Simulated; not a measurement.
# Calculated records

```xyz
4
Lattice="3.066 0.000 0.000 -1.533 2.655 0.000 0.000 0.000 8.156" Properties=species:S:1:pos:R:3 pbc="T T T" subject="AsC2N, from a guessed structure to a relaxed one" method="DFT, PBE, plane-wave PAW, files of the set soft_1, scalar-relativistic, no spin, cell and ions relaxed at zero pressure; PAW set soft_1" program="unnamed code" settings="cutoff 420 eV, 10×10×4 k-mesh, Fermi-Dirac occupations, smearing width 0.05 eV, PAW set soft 1" cost="1 run, 9.3 s in all on 4 threads of Arm Neoverse V2, shared host (the runs of this entry)" space_group_relaxed="P6/mmm" conventional_cell="a = 3.066, b = 3.066, c = 8.156 Å; α = 90.0°, β = 90.0°, γ = 120.0°" volume_per_atom="16.60 Å³ (guess 14.42)"
As    0.000    0.000    4.078
N     0.000    0.000    0.000
C     1.533    0.885    0.000
C     0.000    1.770    0.000
```

[Logs are printed without paths, hosts, clocks, repeated set-up lines and the standing remarks that a program may print on its own settings, such as how far it seeks lower states.]

[Hosts, paths, dates, database ids (printed as entryN), source tags and the programs' standing remarks are cut or masked in the printed files.]
